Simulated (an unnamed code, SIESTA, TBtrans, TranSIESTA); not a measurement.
# Green-function transport: two Ta(110) faces with their outer planes 4.4 Å apart

Which level of theory is enough for the transmission of two Ta(110) faces with their outer planes 4.4 Å apart? The current runs along the third cell vector; the first and last atoms are layers of the leads.

Calculated with SIESTA 5.4.2, TranSIESTA 5.4.2, TBtrans 5.4.2 and the unnamed code; PBE, numerical atomic orbitals (DZP), PseudoDojo norm-conserving files converted to PSML; other levels are named step by step, in the first sound run; inputs show where later runs differ.

### Step 1. Starting point

The cell holds 12 atoms: 12 Ta. Its edges and angles: a = 3.320 Å, b = 2.875 Å, c = 30.224 Å, α = 90.0°, β = 90.0°, γ = 54.7°. Regions: left electrode layer, 4 atoms (4 Ta); scattering region, 4 atoms (4 Ta); right electrode layer, 4 atoms (4 Ta). The structure's axis is c.

Structure file:

```cif
data_structure
_symmetry_space_group_name_H-M 'P 1'
_symmetry_Int_Tables_number 1
_cell_length_a 3.3200
_cell_length_b 2.8752
_cell_length_c 30.2235
_cell_angle_alpha 90.000
_cell_angle_beta 90.000
_cell_angle_gamma 54.736
_cell_volume 235.56
loop_
_atom_site_label
_atom_site_type_symbol
_atom_site_fract_x
_atom_site_fract_y
_atom_site_fract_z
_atom_site_occupancy
Ta1 Ta 0.00000 0.00000 0.03884 1
Ta2 Ta 0.50000 0.00000 0.11651 1
Ta3 Ta 0.00000 0.00000 0.19419 1
Ta4 Ta 0.50000 0.00000 0.27186 1
Ta5 Ta 0.00000 0.00000 0.34953 1
Ta6 Ta 0.50000 0.00000 0.42721 1
Ta7 Ta 0.00000 0.00000 0.57279 1
Ta8 Ta 0.50000 0.00000 0.65047 1
Ta9 Ta 0.00000 0.00000 0.72814 1
Ta10 Ta 0.50000 0.00000 0.80581 1
Ta11 Ta 0.00000 0.00000 0.88349 1
Ta12 Ta 0.50000 0.00000 0.96116 1
```

### Step 2. One principal layer of the lead

First the electrode alone: a periodic run of one principal layer, saved for the self-energies. Its Fermi level is the reference for all that follows.

Input file ELEC.fdf:

```
SystemLabel ELEC
NumberOfAtoms 4
NumberOfSpecies 1
%block ChemicalSpeciesLabel
  1 73 Ta
%endblock ChemicalSpeciesLabel
LatticeConstant 1.0 Ang
%block LatticeVectors
  3.320000 0.000000 0.000000
  1.660000 2.347595 0.000000
  0.000000 0.000000 9.390378
%endblock LatticeVectors
AtomicCoordinatesFormat Ang
%block AtomicCoordinatesAndAtomicSpecies
  0.000000 0.000000 1.173797 1
  1.660000 0.000000 3.521392 1
  0.000000 0.000000 5.868986 1
  1.660000 0.000000 8.216581 1
%endblock AtomicCoordinatesAndAtomicSpecies
XC.Functional GGA
XC.Authors PBE
PAO.BasisSize DZP
PAO.EnergyShift 0.01 Ry
PAO.SplitNorm 0.15
Mesh.Cutoff 300 Ry
ElectronicTemperature 300 K
Spin non-polarized
MaxSCFIterations 200
SCF.MustConverge true
SCF.DM.Tolerance 0.0001
SCF.H.Tolerance 0.001 eV
SCF.Mixer.Method Pulay
SCF.Mixer.Weight 0.05
SCF.Mixer.History 10
WriteMullikenPop 1
%block kgrid.MonkhorstPack
  8 0 0 0.0
  0 10 0 0.0
  0 0 10 0.0
%endblock kgrid.MonkhorstPack
Diag.ParallelOverK true
TS.HS.Save true
TS.DE.Save true
```

Run with:

```bash
$ OMP_NUM_THREADS=1 mpirun -n 4 siesta ELEC.fdf > dzp.lead.out
```

Log:

```text
[set-up: chosen lines alone; mixer, timer, moment and ruler lines and repeats of a warning are left out throughout]
                           *  WELCOME TO SIESTA  *
reinit: Reading from file ELEC.fdf
reinit: System Label: ELEC
Semicore shell(s) with  8 electrons included in the valence for Ta
%block PAO.Basis                 # Define Basis set
# WARNING: This information might be incomplete!
Ta                    5                    # Species label, number of l-shells
 n=5   0   1                         # n, l, Nzeta
   2.856
   1.000
 n=6   0   2                         # n, l, Nzeta
   6.776      5.012
   1.000      1.000
 n=5   1   1                         # n, l, Nzeta
   3.407
   1.000
 n=6   1   1                         # n, l, Nzeta
   6.776
   1.000
 n=5   2   2                         # n, l, Nzeta
   6.057      4.231
   1.000      1.000
%endblock PAO.Basis
siesta: System type = bulk
initatomlists: Number of atoms, orbitals, and projectors:      4    76   128
redata: Spin configuration                          = none
redata: Mesh Cutoff                                 =   300.0000 Ry
redata: Max. number of SCF Iter                     =      200
Total number of electrons:    52.000000
siesta: k-grid: Number of k-points = 449
Attempting to read DM from file... Failed...
InitMesh: MESH = 30 x 30 x 100 = 90000
InitMesh: Mesh cutoff (required, used) =   300.000   313.427 Ry
[...]
iscf     Eharris(eV)        E_KS(eV)     FreeEng(eV)     dDmax    Ef(eV) dHmax(eV)
   scf:    1    -7079.927842    -7081.007963    -7081.016782  0.720844 -2.813824  5.248391
   scf:    2    -7081.628960    -7081.320563    -7081.329777  0.018781 -2.865954  4.855027
   scf:    3    -7084.359888    -7083.174258    -7083.186789  0.197540 -3.557716  0.035679
   scf:    4    -7083.175753    -7083.175212    -7083.187538  0.004247 -3.542219  0.079827
   scf:    5    -7083.176728    -7083.175992    -7083.188099  0.010268 -3.558378  0.012624
   scf:    6    -7083.175999    -7083.175995    -7083.188099  0.000172 -3.558658  0.012148
   scf:    7    -7083.175970    -7083.175984    -7083.188109  0.000709 -3.561283  0.003071
   scf:    8    -7083.175961    -7083.175972    -7083.188109  0.000351 -3.562681  0.001378
mix: Pulay -- inversion failed, > SVD [rank/size] 4 / 7
   scf:    9    -7083.175979    -7083.175976    -7083.188110  0.000073 -3.562363  0.000185
SCF Convergence by DM+H criterion
max |DM_out - DM_in|         :     0.0000727467
max |H_out - H_in|      (eV) :     0.0001853613
SCF cycle converged after 9 iterations
[...]
siesta: E_KS(eV) =            -7083.1760
[...]
Max    0.000001    constrained
[...]
siesta: Final energy (eV):
siesta:  Band Struct. =   -1573.245281
siesta:       Kinetic =    1859.252811
siesta:       Hartree =     801.495377
siesta:         Edftu =       0.000000
siesta:       Eso     =       0.000000
siesta:    Ext. field =       0.000000
siesta:         Exch. =   -1497.517887
siesta:         Corr. =    -111.242733
siesta:     Bulk bias =       0.000000
siesta:   Exch.-corr. =   -1608.760619
siesta:  Ion-electron =   -3928.452402
siesta:       Ion-ion =   -4206.711143
siesta:       Ekinion =       0.000000
siesta: D3 dispersion =       0.000000
siesta:         Total =   -7083.175976
siesta:         Fermi =      -3.562363
[...]
WARNING: BASIS_ENTHALPY and BASIS_HARRIS_ENTHALPY files are deprecated. They will be removed in future releases.
[...]
Mulliken Atomic Populations:
Atom #   charge [q] valence [e]  Species
     1     0.000000   13.000000  Ta
     2    -0.000000   13.000000  Ta
     3     0.000000   13.000000  Ta
     4    -0.000000   13.000000  Ta
--------------------
 Total    -0.000000
[...]
Job completed
Job completed
```

It took 14 s on 4 MPI ranks of Arm Neoverse V1, shared host; peak memory 0.71 GiB.

This step gave:

```yaml
free_energy: -7083.1881 eV
fermi_energy: -3.562 eV
orbitals: 76
largest_coupling_past_the_next_principal_layer: 0 eV
```

SIESTA lists orbital radii in bohr. The longest on the lead's atoms, 6.78 bohr, is 3.59 Å, so two such orbitals overlap up to 7.17 Å; the nearest atoms of layers two apart are 11.85 Å apart. The projectors of the pseudopotentials let the Hamiltonian reach a little farther than the overlap.

The open system couples each principal layer to its neighbours alone. The stored Hamiltonian has no element past the next layer.

### Step 3. Self-consistent junction, 0 V, case PBE, DZP

This step: PBE, numerical atomic orbitals (DZP), PseudoDojo norm-conserving files converted to PSML; open system by non-equilibrium Green functions (TranSIESTA 5.4.2).

The scattering region is made self-consistent with the leads attached; the density comes from a contour in the complex plane, and the charge is free to flow in or out.

Input file DEV.fdf:

```
SystemLabel DEV
NumberOfAtoms 12
NumberOfSpecies 1
%block ChemicalSpeciesLabel
  1 73 Ta
%endblock ChemicalSpeciesLabel
LatticeConstant 1.0 Ang
%block LatticeVectors
  3.320000 0.000000 0.000000
  1.660000 2.347595 0.000000
  0.000000 0.000000 30.223540
%endblock LatticeVectors
AtomicCoordinatesFormat Ang
%block AtomicCoordinatesAndAtomicSpecies
  0.000000 0.000000 1.173797 1
  1.660000 0.000000 3.521392 1
  0.000000 0.000000 5.868986 1
  1.660000 0.000000 8.216581 1
  0.000000 0.000000 10.564175 1
  1.660000 0.000000 12.911770 1
  0.000000 0.000000 17.311770 1
  1.660000 0.000000 19.659364 1
  0.000000 0.000000 22.006959 1
  1.660000 0.000000 24.354553 1
  0.000000 0.000000 26.702148 1
  1.660000 0.000000 29.049742 1
%endblock AtomicCoordinatesAndAtomicSpecies
XC.Functional GGA
XC.Authors PBE
PAO.BasisSize DZP
PAO.EnergyShift 0.01 Ry
PAO.SplitNorm 0.15
Mesh.Cutoff 300 Ry
ElectronicTemperature 300 K
Spin non-polarized
MaxSCFIterations 200
SCF.MustConverge true
SCF.DM.Tolerance 0.002
SCF.H.Tolerance 0.03 eV
TS.SCF.DM.Tolerance 0.0001
TS.SCF.H.Tolerance 2.205e-04 Ry
SCF.Mixer.Method Pulay
SCF.Mixer.Weight 0.05
SCF.Mixer.History 10
WriteMullikenPop 1
%block kgrid.MonkhorstPack
  8 0 0 0.0
  0 10 0 0.0
  0 0 2 0.0
%endblock kgrid.MonkhorstPack
%block TS.Elecs
  Left
  Right
%endblock TS.Elecs
%block TS.Elec.Left
  HS ELEC.TSHS
  DM-init bulk
  chemical-potential Left
  semi-inf-direction -A3
  electrode-position 1
  bulk true
  Eta 0.0001 eV
  Out-of-core true
  tbt.Out-of-core false
%endblock TS.Elec.Left
%block TS.Elec.Right
  HS ELEC.TSHS
  DM-init bulk
  chemical-potential Right
  semi-inf-direction +A3
  electrode-position end -1
  bulk true
  Eta 0.0001 eV
  Out-of-core true
  tbt.Out-of-core false
%endblock TS.Elec.Right
%block TS.ChemPots
  Left
  Right
%endblock TS.ChemPots
%block TS.ChemPot.Left
  mu V/2
  contour.eq
    begin
      C-Left
      T-Left
    end
%endblock TS.ChemPot.Left
%block TS.Contour.C-Left
  part circle
  from -90.0 eV + V/2 to -10 kT + V/2
  points 40
  method g-legendre
%endblock TS.Contour.C-Left
%block TS.Contour.T-Left
  part tail
  from prev to inf
  points 10
  method g-fermi
%endblock TS.Contour.T-Left
%block TS.ChemPot.Right
  mu -V/2
  contour.eq
    begin
      C-Right
      T-Right
    end
%endblock TS.ChemPot.Right
%block TS.Contour.C-Right
  part circle
  from -90.0 eV - V/2 to -10 kT - V/2
  points 40
  method g-legendre
%endblock TS.Contour.C-Right
%block TS.Contour.T-Right
  part tail
  from prev to inf
  points 10
  method g-fermi
%endblock TS.Contour.T-Right
TS.Elecs.Neglect.Principal true
TS.Contours.Eq.Pole 2.5 eV
%block TS.Contours.nEq
  neq
%endblock TS.Contours.nEq
%block TS.Contour.nEq.neq
  part line
  from -|V|/2 - 5 kT to |V|/2 + 5 kT
  delta 0.02 eV
  method mid-rule
%endblock TS.Contour.nEq.neq
Diag.ParallelOverK true
SaveElectrostaticPotential true
DM.UseSaveDM true
SolutionMethod transiesta
TS.Voltage 0 eV
TS.SCF.dQ.Converge false
TS.Contours.nEq.Eta 0.005 eV
```

Run with:

```bash
$ OMP_NUM_THREADS=1 mpirun -n 4 siesta DEV.fdf > dzp.scf0.out
```

Log:

```text
[set-up: chosen lines alone; mixer, timer, moment and ruler lines and repeats of a warning are left out throughout]
                           *  WELCOME TO SIESTA  *
reinit: Reading from file DEV.fdf
reinit: System Label: DEV
Semicore shell(s) with  8 electrons included in the valence for Ta
# WARNING: This information might be incomplete!
siesta: System type = bulk
initatomlists: Number of atoms, orbitals, and projectors:     12   228   384
redata: Spin configuration                          = none
redata: Mesh Cutoff                                 =   300.0000 Ry
redata: Max. number of SCF Iter                     =      200
Total number of electrons:   156.000000
siesta: k-grid: Number of k-points = 93
Electrode: Left has very few k-points in the semi-infinite direction, at least 20 is recommended.
ts: Voltage                                         =    0.0000 Volts
ts: Electronic temperature                          =  300.000000 K
ts: Solution method                                 =    BTD
ts:           >> Electrodes <<
ts: >> Left
ts:   Semi-infinite direction for electrode         = negative wrt. E3
ts:   Chemical shift                                =    0.000000 eV
ts:   Electronic temperature                        =  300.000000 K
ts:   Bulk H, S in electrode region                 =    T
ts: >> Right
ts:   Semi-infinite direction for electrode         = positive wrt. E3
ts:   Chemical shift                                =    0.000000 eV
ts:   Electronic temperature                        =  300.000000 K
ts:   Bulk H, S in electrode region                 =    T
ts:            >> Residual contour <<
ts:    Number of poles                              =   16
ts:          >> Equilibrium contour <<
 Left principal cell is perfect!
 Right principal cell is perfect!
Attempting to read DM, EDM from TSDE file... Failed...
Attempting to read DM from file... Failed...
transiesta: Initialization run using siesta
InitMesh: MESH = 30 x 30 x 320 = 288000
InitMesh: Mesh cutoff (required, used) =   300.000   309.821 Ry
[...]
iscf     Eharris(eV)        E_KS(eV)     FreeEng(eV)     dDmax    Ef(eV) dHmax(eV)
   scf:    1   -21119.877955   -21200.300671   -21200.332117  0.745433 -2.702543101.042055
   scf:    2   -11715.853675   -18271.522408   -18271.551029  1.138225 -4.366141875.757243
   scf:    3   -21719.411276   -21188.847606   -21188.876485  0.924908 -2.853002 83.970649
   scf:    4   -21225.880637   -21238.894686   -21238.924596  0.167636 -2.870641 29.730075
   scf:    5   -21244.477334   -21242.129083   -21242.158931  0.028350 -3.040708 16.223766
   scf:    6   -21248.305954   -21246.395100   -21246.429118  0.174988 -4.268599 12.558674
   scf:    7   -21246.131957   -21246.956015   -21246.990026  0.026938 -4.371950  4.584582
   scf:    8   -21247.056145   -21247.127046   -21247.161130  0.006942 -4.384036  3.788310
   scf:    9   -21247.229374   -21247.249280   -21247.283406  0.012008 -4.439532  1.057674
   scf:   10   -21247.263713   -21247.269048   -21247.303144  0.005333 -4.435787  0.672061
   scf:   11   -21247.150152   -21247.229232   -21247.263153  0.008705 -4.431101  2.127290
   scf:   12   -21247.038720   -21247.218688   -21247.252608  0.007612 -4.461258  3.943985
   scf:   13   -21247.280132   -21247.284974   -21247.319030  0.003314 -4.452579  0.265758
   scf:   14   -21247.278275   -21247.283781   -21247.317817  0.003220 -4.458101  0.746303
   scf:   15   -21247.287372   -21247.287011   -21247.321115  0.002822 -4.461889  0.039094
   scf:   16   -21247.287345   -21247.287195   -21247.321318  0.001750 -4.464653  0.023780
SCF Convergence by DM+H criterion
max |DM_out - DM_in|         :     0.0017501391
max |H_out - H_in|      (eV) :     0.0237799304
SCF cycle converged after 16 iterations
[...]
*  WELCOME TO TRANSIESTA  *
[...]
transiesta: Initializing bulk DM in electrodes.
[...]
transiesta: Charge distribution, target =    156.00000
Total charge                  [Q]  :    156.01178
Device                        [D]  :     50.84124
Left                          [E1] :    50.85177
Left                 / device [C1] :     1.15938
Right                         [E2] :    50.85177
Right                / device [C2] :     1.15938
Other                         [O]  :      1.14823
Excess charge                [dQ]  :  1.17773E-02
ts-q:         D        E1        C1        E2        C2         dQ
ts-q:    50.909    50.852     1.161    50.852     1.154  0.757E-01
[...]
iscf     Eharris(eV)        E_KS(eV)     FreeEng(eV)     dDmax    Ef(eV) dHmax(eV)
ts-scf:    1   -25959.056138   -25958.626285   -25958.626285  0.013160 -4.464653  3.213018
ts-q:    91.266    50.852   -83.289    50.852    -0.633 -0.458E+02
ts-scf:    2   151291.824423    21663.280661    21663.280661 27.343646 -4.464653**********
ts-q:    51.318    50.852     1.214    50.852    -2.109 -0.273E+01
ts-scf:    3   -25837.695815   -25745.736126   -25745.736126 27.327831 -4.464653166.801524
ts-q:    50.852    50.852     1.220    50.852     1.214  0.138E+00
[... further lines left out ...]
ts-q:    50.844    50.852     1.157    50.852     1.155  0.711E-02
ts-scf:   19   -25957.653986   -25958.125413   -25958.125413  0.011596 -4.464653  0.477901
ts-q:    50.843    50.852     1.156    50.852     1.155  0.589E-02
ts-scf:   20   -25958.115213   -25958.120882   -25958.120882  0.000502 -4.464653  0.383752
ts-q:    50.842    50.852     1.156    50.852     1.155  0.510E-02
ts-scf:   21   -25958.171856   -25958.146724   -25958.146724  0.001135 -4.464653  0.344501
ts-q:    50.840    50.852     1.154    50.852     1.155  0.840E-03
ts-scf:   22   -25958.074956   -25958.113120   -25958.113120  0.001560 -4.464653  0.078268
ts-q:    50.839    50.852     1.154    50.852     1.155  0.150E-03
ts-scf:   23   -25958.054684   -25958.084242   -25958.084242  0.000450 -4.464653  0.033440
ts-q:    50.840    50.852     1.155    50.852     1.155  0.121E-02
ts-scf:   24   -25958.096702   -25958.089980   -25958.089980  0.000518 -4.464653  0.092765
ts-q:    50.839    50.852     1.155    50.852     1.155  0.341E-03
ts-scf:   25   -25958.063522   -25958.077182   -25958.077182  0.000328 -4.464653  0.032731
ts-q:    50.838    50.852     1.154    50.852     1.155 -0.806E-03
ts-scf:   26   -25958.057042   -25958.067700   -25958.067700  0.000608 -4.464653  0.051357
ts-q:    50.839    50.852     1.155    50.852     1.155  0.915E-04
ts-scf:   27   -25958.084713   -25958.075784   -25958.075784  0.000331 -4.464653  0.009369
ts-q:    50.839    50.852     1.155    50.852     1.155 -0.997E-04
ts-scf:   28   -25958.071214   -25958.073592   -25958.073592  0.000064 -4.464653  0.003193
ts-q:    50.839    50.852     1.155    50.852     1.155 -0.854E-04
ts-scf:   29   -25958.071129   -25958.072354   -25958.072354  0.000064 -4.464653  0.003705
ts-q:    50.839    50.852     1.155    50.852     1.155 -0.645E-04
ts-scf:   30   -25958.075033   -25958.073683   -25958.073683  0.000063 -4.464653  0.001480
SCF Convergence by DM+H criterion
max |DM_out - DM_in|         :     0.0000628357
max |H_out - H_in|      (eV) :     0.0014804986
     Q(TS) - Q(dev)          :    -0.0000645170
SCF cycle converged after 30 iterations
[...]
siesta: E_KS(eV) =           -21246.9326
[...]
Max    0.287723    constrained
[...]
Max    0.287723    constrained
[...]
transiesta: Charge distribution, target =    156.00000
Total charge                  [Q]  :    155.99994
Device                        [D]  :     50.83869
Left                          [E1] :    50.85177
Left                 / device [C1] :     1.15473
Right                         [E2] :    50.85177
Right                / device [C2] :     1.15474
Other                         [O]  :      1.14823
Excess charge                [dQ]  : -6.45170E-05
[...]
siesta: Final energy (eV):
siesta:  Band Struct. =   -4869.814494
siesta:       Kinetic =    5571.630348
siesta:       Hartree =    5626.036806
siesta:         Edftu =       0.000000
siesta:       Eso     =       0.000000
siesta:    Ext. field =       0.000000
siesta:         Exch. =   -4489.364039
siesta:         Corr. =    -332.714583
siesta:     Bulk bias =       0.000000
siesta:   Exch.-corr. =   -4822.078622
siesta:  Ion-electron =  -18377.924693
siesta:       Ion-ion =   -9244.596484
siesta:       Ekinion =       0.000000
siesta: D3 dispersion =       0.000000
siesta:         Total =  -21246.932644
ts:         E-dN  =       0.000000
ts:     Band Stru =   -1644.674225
ts:       Kinetic =    1865.389698
ts:      Ion-elec =  -19382.825081
ts:         Total =  -25958.073683
siesta:         Fermi =      -4.464653
siesta: Atomic forces (eV/Ang):
siesta:      1    0.000000    0.000000    0.001899
siesta:      2   -0.000000   -0.000000   -0.001467
siesta:      3   -0.000001   -0.000000    0.023047
siesta:      4    0.000001    0.000000   -0.259726
siesta:      5   -0.000000   -0.000000    0.286864
siesta:      6   -0.000000   -0.000000    0.097344
siesta:      7   -0.000000   -0.000000   -0.097673
siesta:      8   -0.000000   -0.000000   -0.287723
siesta:      9    0.000001    0.000000    0.260790
siesta:     10   -0.000001   -0.000000   -0.023259
siesta:     11   -0.000000   -0.000000    0.001643
siesta:     12    0.000000   -0.000000   -0.001744
siesta: ----------------------------------------
siesta:    Tot   -0.000000   -0.000000   -0.000005
[...]
WARNING: BASIS_ENTHALPY and BASIS_HARRIS_ENTHALPY files are deprecated. They will be removed in future releases.
[...]
Mulliken Atomic Populations:
Atom #   charge [q] valence [e]  Species
     1     0.000000   13.000000  Ta
     2    -0.000000   13.000000  Ta
     3     0.000011   12.999989  Ta
     4    -0.003259   13.003259  Ta
     5    -0.014709   13.014709  Ta
     6     0.017997   12.982003  Ta
     7     0.018003   12.981997  Ta
     8    -0.014722   13.014722  Ta
     9    -0.003265   13.003265  Ta
    10     0.000008   12.999992  Ta
    11     0.000000   13.000000  Ta
    12    -0.000000   13.000000  Ta
--------------------
 Total     0.000065
[...]
Job completed
Job completed
```

Run time: 2.8 min. Hardware: 4 MPI ranks; peak memory 0.94 GiB.

Numbers from this step:

- orbitals: 228
- excess charge of the open region: -6.45e-5 e

The open region is not held to a fixed charge; it ends 6.4e-5 electron under neutrality, which is small.

[end of part 1 of 5]

[Logs are printed without paths, hosts, clocks, repeated set-up lines and the standing remarks that a program may print on its own settings, such as how far it seeks lower states.]

[Hosts, paths, dates, database ids (printed as entryN), source tags and the programs' standing remarks are cut or masked in the printed files.]

[The hand estimate by Mott's formula is printed only where it lies within 25 % of the full integral.]
